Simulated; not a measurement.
# Thickness series of a Mo/SiC/Mo junction, part 2 of 7

Wanted: T(E), the conductance and its decay constant for Mo/SiC/Mo. Both electrodes are Mo bcc(001); the barrier is SiC zinc blende(001) (C and C faces). In the first transport cell, after relaxation, the nearest pair of electrode and barrier is Mo–C at 2.11 Å, at a slant, at the lower face and Mo–C at 2.13 Å, at a slant, at the upper one. All share a net of side 3.097 Å, which strains the lower electrode by -1.7 % and the barrier by +0.0 %, against typed lattice constants near PBE's. The first steps treat the bulk electrodes alone.

PBE DFT, plane waves, PAW files (the session's first sound run).

So far: The starting structure; The strained electrode.

## Step 3: Relaxing the interfaces

System of this step: Mo/SiC/Mo. The cell holds 17 atoms: 8 Mo, 5 C and 4 Si. Its edges and angles: a = 3.097 Å, b = 3.097 Å, c = 37.857 Å, α = 90.0°, β = 90.0°, γ = 90.0°. Vacuum lies along c.

Tunnelling depends exponentially on distance, so the interfaces are relaxed first. A short slab in vacuum serves: only the barrier and the layers next to it are taken over, and later cells can add or drop layers in the barrier's middle. The dipole correction removes the field that unlike faces would set up across the vacuum.

File input.yaml:

```yaml
crystal:
  lattice:
    - [3.097, 0.0, 0.0]
    - [0.0, 3.097, 0.0]
    - [0.0, 0.0, 37.8568874739]
  atoms:
    - { symbol: Mo, position: [0.5, 0.5, 0.2113221803] }
    - { symbol: Mo, position: [0.0, 0.0, 0.2534162378] }
    - { symbol: Mo, position: [0.5, 0.5, 0.2955102954] }
    - { symbol: Mo, position: [0.0, 0.0, 0.3376043529] }
    - { symbol: C, position: [0.5, 0.0, 0.3842977669] }
    - { symbol: Si, position: [0.5, 0.5, 0.4132233252] }
    - { symbol: C, position: [0.0, 0.5, 0.4421488835] }
    - { symbol: Si, position: [0.0, 0.0, 0.4710744417] }
    - { symbol: C, position: [0.5, 0.0, 0.5] }
    - { symbol: Si, position: [0.5, 0.5, 0.5289255583] }
    - { symbol: C, position: [0.0, 0.5, 0.5578511165] }
    - { symbol: Si, position: [0.0, 0.0, 0.5867766748] }
    - { symbol: C, position: [0.5, 0.0, 0.6157022331] }
    - { symbol: Mo, position: [0.0, 0.0, 0.6623956471] }
    - { symbol: Mo, position: [0.5, 0.5, 0.7044897046] }
    - { symbol: Mo, position: [0.0, 0.0, 0.7465837622] }
    - { symbol: Mo, position: [0.5, 0.5, 0.7886778197] }
kpoints:
  mp_grid: { grid: [8, 8, 1] }
scf:
  occupations: { method: fermi_dirac, width: 0.1 }
  max_iter: 150
hamiltonian:
  xc: pbe
efield:
  axis: 3
  dipole_correction: true
relax:
  f_tol: 0.04
  max_steps: 60
output:
  forces: true
```

Command:

```console
$ dft run input.yaml --threads 4 --pin off --max-ram 12288MiB --backend cpu --events-out ev --progress --plain --runs-dir out
```

Numbers of over 12 decimals in the logs are rounded to 6 here.

What it wrote:

```text
[...]
Crystal: 17 atoms, lattice volume = 363.101 Å³
Basis set: ecut = 420 eV, 7167 PW (Γ), exchange–correlation on 48×48×512 points (8 copies of the dense FFT grid, shifted against one another)
Bands: 91, of which v1, the nominal top of the filled ones, is band 74 counted from 1 (73 counted from 0)
Symmetry: 4 space group operations
[...]
k-points: 25 of 64
[...]
SCF iter   1: F=—  HF=-43439.991775 eV  |F-HF|=—  |Δ(HF+E_count)|=         —  Δρ=1.44e-2  dr2=2.99e1  ethr=1.77e-3  p=-0.006 e·Å  D=-2.97e-3 V/Å  ΔV_dip=0.11 eV  dr2_dipole=4.31e0  V_vac-E_F(+/−)=4.37/4.26 eV  ⟨swp⟩=8.5  Hψ=10760  notcnv=0
efield: sawtooth ramp at fractional position 0.9500 (placed from the atoms, in the widest stretch of the axis that holds none; the zero of the levels goes with the place), width 0.1000; the density the first Hamiltonian is built on has a dipole p = -0.006 e·Å; the dipole correction subtracts the counter field D = -2.97e-3 V/Å, which shifts the + side's vacuum level by +0.11 eV against the − side's; the planar-averaged density in the ramp window peaks in size at 7.4e-5 e/Å³
[...]
SCF iter   2: F=—  HF=-43439.774741 eV  |F-HF|=—  |Δ(HF+E_count)|=   2.17e-1  Δρ=1.09e-2  dr2=1.42e1  ethr=1.77e-3  p=-0.001 e·Å  D=-5.02e-4 V/Å  ΔV_dip=0.02 eV  dr2_dipole=1.22e0  V_vac-E_F(+/−)=3.90/3.89 eV  ⟨swp⟩=3.2  Hψ=3642  notcnv=0
[...]
SCF iter   8: F=-43439.506810 eV  HF=-43439.506823 eV  |F-HF|=1.22e-5  |Δ(HF+E_count)|=   4.12e-6  Δρ=2.00e-5  dr2=1.32e-5  ethr=2.70e-8  p=-0.003 e·Å  D=-1.54e-3 V/Å  ΔV_dip=0.06 eV  dr2_dipole=1.26e-6  V_vac-E_F(+/−)=4.01/3.95 eV  ⟨swp⟩=4.8  Hψ=7297  notcnv=0
WARN: efield: at this solve's end the planar-averaged density reaches 1.18e-5 e/Å³ inside the ramp window [0.9236, 0.0764] (bound 1e-5 e/Å³), and -1.83e-6 e/Å³ on another of its planes; the window's nearer edge stands 5.11 Å from this solve's nearest atom along the axis. Its work functions, free energy, forces, stress, dipole, levels and responses can be off, and this figure does not tell by how much. A short vacuum, a low `basis.ecutwfc` or `basis.ecutrho_ratio` and negative occupations (`scf.occupations.method`) can put density there. See the manual's quickstart, § The vacuum guard
SCF 1 converged in 8 iterations: F = -43439.506810 eV  dr2 = 1.32e-5
[...]
relax step   1: F+E_penalty+E_count = -43439.50681037 eV  Δ(F+E_penalty+E_count) = +0.000e0 eV  max|allowed force component| = 2.198e0 eV/Å  Δτ_max = 0.0000 Å  (8 SCF iters, dr2 threshold 4.00e-5 eV, accepted)
[...]
SCF iter   1: F=—  HF=-43440.554128 eV  |F-HF|=—  |Δ(HF+E_count)|=         —  Δρ=1.79e-2  dr2=1.89e0  ethr=1.25e-3  p=-0.003 e·Å  D=-1.54e-3 V/Å  ΔV_dip=0.06 eV  dr2_dipole=3.61e-3  V_vac-E_F(+/−)=3.99/3.93 eV  ⟨swp⟩=1.2  Hψ=8724  notcnv=0
efield: sawtooth ramp at fractional position 0.9500 (handed on by an earlier solve), width 0.1000; the density the first Hamiltonian is built on has a dipole p = -0.003 e·Å; the dipole correction subtracts the counter field D = -1.54e-3 V/Å, which shifts the + side's vacuum level by +0.06 eV against the − side's; the planar-averaged density in the ramp window peaks in size at 1.1e-5 e/Å³
[...]
SCF iter   2: F=—  HF=-43440.475948 eV  |F-HF|=—  |Δ(HF+E_count)|=   7.82e-2  Δρ=1.26e-2  dr2=1.37e0  ethr=1.25e-3  p=-0.001 e·Å  D=-4.56e-4 V/Å  ΔV_dip=0.02 eV  dr2_dipole=1.75e-5  V_vac-E_F(+/−)=3.88/3.86 eV  ⟨swp⟩=3.3  Hψ=4660  notcnv=0
[...]
SCF iter   6: F=-43440.335697 eV  HF=-43440.335730 eV  |F-HF|=3.30e-5  |Δ(HF+E_count)|=   7.56e-5  Δρ=9.26e-5  dr2=5.97e-5  ethr=6.76e-8  p=-0.000 e·Å  D=-1.97e-4 V/Å  ΔV_dip=0.01 eV  dr2_dipole=1.72e-5  V_vac-E_F(+/−)=3.91/3.91 eV  ⟨swp⟩=3.8  Hψ=9361  notcnv=0
SCF 2 converged in 6 iterations: F = -43440.335697 eV  dr2 = 5.97e-5
relax step   2: F+E_penalty+E_count = -43440.33569720 eV  Δ(F+E_penalty+E_count) = -8.289e-1 eV  max|allowed force component| = 1.251e0 eV/Å  Δτ_max = 0.1926 Å  (6 SCF iters, dr2 threshold 1.00e-4 eV, accepted)
SCF iter   1: F=—  HF=-43440.910581 eV  |F-HF|=—  |Δ(HF+E_count)|=         —  Δρ=2.17e-2  dr2=1.50e1  ethr=3.10e-3  p=-0.000 e·Å  D=-1.97e-4 V/Å  ΔV_dip=0.01 eV  dr2_dipole=4.90e-1  V_vac-E_F(+/−)=3.81/3.80 eV  ⟨swp⟩=5.2  Hψ=5792  notcnv=0
[...]
SCF iter   7: F=-43440.577495 eV  HF=-43440.577522 eV  |F-HF|=2.67e-5  |Δ(HF+E_count)|=   4.63e-6  Δρ=4.63e-5  dr2=4.45e-5  ethr=6.61e-8  p=-0.002 e·Å  D=-7.54e-4 V/Å  ΔV_dip=0.03 eV  dr2_dipole=8.36e-8  V_vac-E_F(+/−)=3.91/3.88 eV  ⟨swp⟩=3.3  Hψ=8593  notcnv=0
SCF 3 converged in 7 iterations: F = -43440.577495 eV  dr2 = 4.45e-5
relax step   3: F+E_penalty+E_count = -43440.57749479 eV  Δ(F+E_penalty+E_count) = -2.418e-1 eV  max|allowed force component| = 5.363e-1 eV/Å  Δτ_max = 0.1948 Å  (7 SCF iters, dr2 threshold 9.79e-5 eV, accepted)
[...]
relax step   4: F+E_penalty+E_count = -43440.61857553 eV  Δ(F+E_penalty+E_count) = -4.108e-2 eV  max|allowed force component| = 1.616e-1 eV/Å  Δτ_max = 0.1018 Å  (7 SCF iters, dr2 threshold 5.28e-5 eV, accepted)
[...]
relax step   5: F+E_penalty+E_count = -43440.62179474 eV  Δ(F+E_penalty+E_count) = -3.219e-3 eV  max|allowed force component| = 4.909e-2 eV/Å  Δτ_max = 0.0147 Å  (5 SCF iters, dr2 threshold 2.37e-6 eV, accepted)
SCF iter   1: F=—  HF=-43440.621638 eV  |F-HF|=—  |Δ(HF+E_count)|=         —  Δρ=4.12e-4  dr2=4.18e-3  ethr=6.37e-6  p=-0.002 e·Å  D=-7.93e-4 V/Å  ΔV_dip=0.03 eV  dr2_dipole=4.74e-4  V_vac-E_F(+/−)=3.93/3.90 eV  ⟨swp⟩=2.0  Hψ=3704  notcnv=0
[...]
SCF iter   6: F=-43440.621945 eV  HF=-43440.621945 eV  |F-HF|=2.17e-8  |Δ(HF+E_count)|=   1.34e-8  Δρ=2.73e-6  dr2=6.95e-8  ethr=6.76e-11  p=-0.002 e·Å  D=-7.86e-4 V/Å  ΔV_dip=0.03 eV  dr2_dipole=3.41e-9  V_vac-E_F(+/−)=3.93/3.90 eV  ⟨swp⟩=6.0  Hψ=8965  notcnv=0
SCF 6 converged in 6 iterations: F = -43440.621945 eV  dr2 = 6.95e-8
relax step   6: F+E_penalty+E_count = -43440.62194508 eV  Δ(F+E_penalty+E_count) = -1.503e-4 eV  max|allowed force component| = 8.559e-3 eV/Å  Δτ_max = 0.0047 Å  (6 SCF iters, accepted)
SCF converged after 6 iterations
Free energy (F): -43440.621945 eV
[...]
Internal energy: -43440.338310 eV  (E = F + TS)
E sigma→0 (E₀):  -43440.480127 eV
Entropy (-TS):   -0.283635 eV (-16.684 meV/atom)
Fermi energy:    8.165112 eV
Dipole field:    D = -0.000844 V/Å  (p = -0.001694 e·Å, saw-weighted, corrected)
Work function:   Φ+ = 3.9333 eV   Φ− = 3.9014 eV
Levels:          The Fermi level and band energies are counted from a zero that moves with the ramp; work functions are not
[...]
--- Forces (eV/Å), atoms counted from 1 ---
  atom   1  Mo     0.00000000     0.00000000     0.00052692
  atom   2  Mo     0.00000000     0.00000000    -0.00029489
  atom   3  Mo     0.00000000     0.00000000    -0.00114220
  atom   4  Mo     0.00000000     0.00000000     0.00132408
  atom   5  C      0.00000000     0.00000000    -0.00495090
  atom   6  Si     0.00000000     0.00000000     0.00856045
  atom   7  C      0.00000000     0.00000000    -0.00826039
  atom   8  Si     0.00000000     0.00000000     0.00523896
  atom   9  C      0.00000000     0.00000000     0.00355767
  atom  10  Si     0.00000000     0.00000000    -0.00252714
  atom  11  C      0.00000000     0.00000000    -0.00139889
  atom  12  Si     0.00000000     0.00000000    -0.00484321
  atom  13  C      0.00000000     0.00000000     0.00626936
  atom  14  Mo     0.00000000     0.00000000    -0.00302211
  atom  15  Mo     0.00000000     0.00000000     0.00031832
  atom  16  Mo     0.00000000     0.00000000     0.00170350
  atom  17  Mo     0.00000000     0.00000000    -0.00103217
  max |Σ_I F_I| component: 2.73e-5 eV/Å
--- Relaxed structure (6 steps of the walk, 6 accepted, 0 SCFs on fresh bases) ---
  F+E_penalty+E_count = -43440.62194508 eV   max|allowed force component| = 8.559e-3 eV/Å
  atoms:
    - { symbol: Mo, position: [0.500000, 0.500000, 0.221807] }
    - { symbol: Mo, position: [0.0, 0.0, 0.259561] }
    - { symbol: Mo, position: [0.500000, 0.500000, 0.302693] }
    - { symbol: Mo, position: [0.0, 0.0, 0.346332] }
    - { symbol: C, position: [0.500000, 0.0, 0.384190] }
    - { symbol: Si, position: [0.500000, 0.500000, 0.412291] }
    - { symbol: C, position: [0.0, 0.500000, 0.441868] }
    - { symbol: Si, position: [0.0, 0.0, 0.470355] }
    - { symbol: C, position: [0.500000, 0.0, 0.499611] }
    - { symbol: Si, position: [0.500000, 0.500000, 0.528165] }
    - { symbol: C, position: [0.0, 0.500000, 0.557420] }
    - { symbol: Si, position: [0.0, 0.0, 0.585990] }
    - { symbol: C, position: [0.500000, 0.0, 0.616244] }
    - { symbol: Mo, position: [0.0, 0.0, 0.654878] }
    - { symbol: Mo, position: [0.500000, 0.500000, 0.698709] }
    - { symbol: Mo, position: [0.0, 0.0, 0.741157] }
    - { symbol: Mo, position: [0.500000, 0.500000, 0.778728] }
```

The job ended after 86 s (4 threads of Arm Neoverse V2, shared host; peak memory 1.3 GiB).

Step by step:

```
step  energy less that of the first step (eV)  largest force component (eV/Å)
   1                                   0.0000                          2.1979
   2                                  -0.8289                          1.2513
   3                                  -1.0707                          0.5363
   4                                  -1.1118                          0.1616
   5                                  -1.1150                          0.0491
   6                                  -1.1151                          0.0086
```

The run keeps the 4 symmetry operations that it works with, so distortions that break them were not tested.

The atoms that moved most (Å):

```csv
atom,dx,dy,dz,length
Mo1,0.000,0.000,0.397,0.397
Mo17,0.000,0.000,-0.377,0.377
Mo4,0.000,0.000,0.330,0.330
Mo14,0.000,0.000,-0.285,0.285
Mo3,0.000,0.000,0.272,0.272
Mo2,0.000,0.000,0.233,0.233
Mo15,0.000,0.000,-0.219,0.219
Mo16,0.000,0.000,-0.205,0.205
```

This step gave:

```yaml
free_energy: -43440.6219 eV
fermi_energy: 8.165 eV
```

The largest force component on a free atom ends at 0.0086 eV/Å. At one or more of this run's solves the program warned of density in the dipole ramp over its bound, where dipole, forces and levels can be off.

(Part 2 of 7 ends here.)

[Logs are printed without paths, hosts, clocks, repeated set-up lines and the standing remarks that a program may print on its own settings, such as how far it seeks lower states.]

[Hosts, paths, dates, database ids (printed as entryN), source tags and the programs' standing remarks are cut or masked in the printed files.]
